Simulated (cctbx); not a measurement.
# Interatomic vectors of V3Cu3N

Space group Fd-3m (no. 227, origin choice 1), a = 10.8480 Å, b = 10.8480 Å, c = 10.8480 Å, α = 90.00°, β = 90.00°, γ = 90.00°, content Cu48 V48 N16.

Simulated single-crystal data (cctbx): Mo Kα, λ = 0.71073 Å, to d = 0.77 Å, 95 % of the full sphere, strongest reflection 70000 counts, noise from counting, a 3 % proportional error and a noise floor of 8 counts (s.d.); no absorption, some extinction.

Patterson synthesis, origin scaled to 1000:

```text
Patterson group F m -3 m
      u       v       w   height  length (A)
  0.000   0.000   0.000   1000.0     0.00
  0.000   0.176   0.176    248.7     2.70
  0.096   0.096   0.404    220.5     4.62
  0.250   0.250   0.250    161.8     4.70
  0.061   0.061   0.226    133.0     2.62
  0.158   0.158   0.342    109.4     4.43
  0.000   0.250   0.250    103.2     3.84
  0.000   0.218   0.218     86.2     3.34
  0.103   0.250   0.250     66.4     3.99
  0.211   0.211   0.211     60.0     3.96
  0.127   0.127   0.178     44.6     2.74
  0.000   0.000   0.384     10.6     4.17
  0.000   0.000   0.500     -8.2     5.42
```

**Question.** Which atom pairs make the peaks, and where is the heaviest atom?

A peak at u stands for all pairs with xi − xj = u, with weight Σ ZiZj against Σ Z² = 66544 at the origin. Peak heights follow these weights only roughly, since form factors, motion and series ripples differ, all vectors within 0.55 Å of a peak are counted as merged into it though the farther ones add only part of their weight, and F(000) is left out, which lowers the whole map:

| u | v | w | shortest length (Å) | height | 1000 ΣZiZj/ΣZ² | pairs in the cell |
| --- | --- | --- | --- | --- | --- | --- |
| 0.000 | 0.176 | 0.176 | 2.70 | 249 | 389 | 16 × Cu–V, 16 × V–V, 8 × Cu–Cu |
| 0.096 | 0.096 | 0.404 | 4.62 | 220 | 532 | 48 × Cu–V, 4 × Cu–Cu |
| 0.250 | 0.250 | 0.250 | 4.70 | 162 | 191 | 24 × V–V |
| 0.061 | 0.061 | 0.226 | 2.62 | 133 | 245 | 8 × Cu–Cu, 8 × Cu–V, 8 × V–V |
| 0.158 | 0.158 | 0.342 | 4.43 | 109 | 241 | 24 × Cu–V |
| 0.000 | 0.250 | 0.250 | 3.84 | 103 | 156 | 8 × Cu–Cu, 16 × Cu–N, 8 × N–N |
| 0.000 | 0.218 | 0.218 | 3.34 | 86 | 283 | 16 × V–V, 8 × Cu–Cu, 16 × Cu–N, 8 × N–N |
| 0.103 | 0.250 | 0.250 | 3.99 | 66 | 133 | 8 × Cu–Cu, 4 × V–V |
| 0.211 | 0.211 | 0.211 | 3.96 | 60 | 101 | 8 × Cu–Cu |

The table stops at ten peaks or at a height of 45, below which ripples compete. In the model behind the data Cu, the heaviest element, has 2 independent sites: (1/8, 5/8, 1/8) and (0.4225, 0.4225, 0.4225), up to an allowed shift of origin; the Cu–Cu vectors are differences of these positions and their symmetry mates. The whole model:

| atom | mult. | x | y | z | Ueq (Å²) |
| --- | --- | --- | --- | --- | --- |
| Cu1 | 16 | 1/8 | 5/8 | 1/8 | 0.0276 |
| Cu2 | 32 | 0.4225 | 0.4225 | 0.4225 | 0.0307 |
| V1 | 48 | 0.3068 | 0 | 1/2 | 0.0210 |
| N1 | 16 | 1/8 | 1/8 | 1/8 | 0.0415 |

The model is made up (kin elements in a known structure type, no relaxation), so it says nothing on whether the phase exists.

Cost of the run (cctbx, Patterson map, V3Cu3N): 0.3 s of wall time on 1 thread of Arm Neoverse V2, shared host.

[Logs are printed without paths, hosts, clocks, repeated set-up lines and the standing remarks that a program may print on its own settings, such as how far it seeks lower states.]
